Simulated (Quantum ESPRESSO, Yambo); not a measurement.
A series of runs on P (buckled honeycomb monolayer).

The cell holds 2 atoms: 2 P. Cell: a = 3.283 Å, b = 3.283 Å, c = 14.000 Å, α = 90.0°, β = 90.0°, γ = 120.0°. Vacuum lies along c.

```xyz
2
Lattice="3.2834 0.0000 0.0000 -1.6417 2.8435 0.0000 0.0000 0.0000 14.0000" Properties=species:S:1:pos:R:3
P     0.0000    1.8957    6.3791
P     1.6417    0.9478    7.6209
```

The structure was relaxed with PBE. The runs that relaxed it are not among those shown.

Binding of the lowest exciton below the direct gap on several meshes. Program: Yambo 5.3.0.

```csv
run,100 / in-plane k points,binding (eV)
24×24×1,0.1736,0.745
21×21×1,0.2268,0.757
18×18×1,0.3086,0.785
15×15×1,0.4444,0.842
12×12×1,0.6944,0.884
6×6×1,2.778,1.123
```

**Question.** Fit the values against 100 / in-plane k points by a straight line and predict the withheld run, 9×9×1 (100 / in-plane k points = 1.235). How good is the prediction?

Least squares: the means are x = 0.7709 and y = 0.856 eV; Σ(x − x̄)(y − ȳ) = 0.6905 and Σ(x − x̄)² = 5.007, so the slope is 0.1379.

binding: 0.750 +0.1379 x eV, with an r.m.s. residual of 0.026 eV. It predicts 0.920 eV; the run gave 0.964 eV, a miss of +0.044 eV, 12 % of the range of the series. The form holds roughly.

With all rows in place the slope between neighbours lies between +0.1028 and +0.4212, so the series is no line and its intercept is not to be trusted; the two rows nearest to it give 0.704 eV.

Limits: not at the basis limit.

Measured cost of this study's runs, whether or not they are used above (PBE, P, 2 atoms, cutoff 36 Ry), on shared hosts:

| program | run | k-mesh | bands | hardware | wall time |
| --- | --- | --- | --- | --- | --- |
| Quantum ESPRESSO's pw.x | SCF | 12×12×1 | – | 8 MPI ranks of Arm Neoverse V2 | 2.4 s |
| Quantum ESPRESSO's pw.x | states at fixed density | 9×9×1 | 20 | 8 MPI ranks of Arm Neoverse V2 | 1.6 s |
| Quantum ESPRESSO's pw.x | states at fixed density | 12×12×1 | 20 | 8 MPI ranks of Arm Neoverse V2 | 2.1 s |
| Quantum ESPRESSO's pw.x | states at fixed density | 15×15×1 | 20 | 8 MPI ranks of Arm Neoverse V2 | 2.8 s |
| Quantum ESPRESSO's pw.x | states at fixed density | 18×18×1 | 20 | 8 MPI ranks of Arm Neoverse V2 | 3.6 s |
| Quantum ESPRESSO's pw.x | states at fixed density | 21×21×1 | 20 | 8 MPI ranks of Arm Neoverse V2 | 4.2 s |
| Quantum ESPRESSO's pw.x | states at fixed density | 24×24×1 | 20 | 8 MPI ranks of Arm Neoverse V2 | 5.4 s |

Each time is that of one step. Some steps read the files of earlier runs, which need not all be listed here.

[Paths, hosts, dates, memory and timing lines, banners, echoed tables and standing remarks are left out of the program output.]

[Logs are printed without paths, hosts, clocks, repeated set-up lines and the standing remarks that a program may print on its own settings, such as how far it seeks lower states.]

[Runs of the session that timed out or met a known fault of the program may be left out.]

[Hosts, paths, dates, database ids (printed as entryN), source tags and the programs' standing remarks are cut or masked in the printed files.]

[This study's Quantum ESPRESSO runs used version 7.5.]
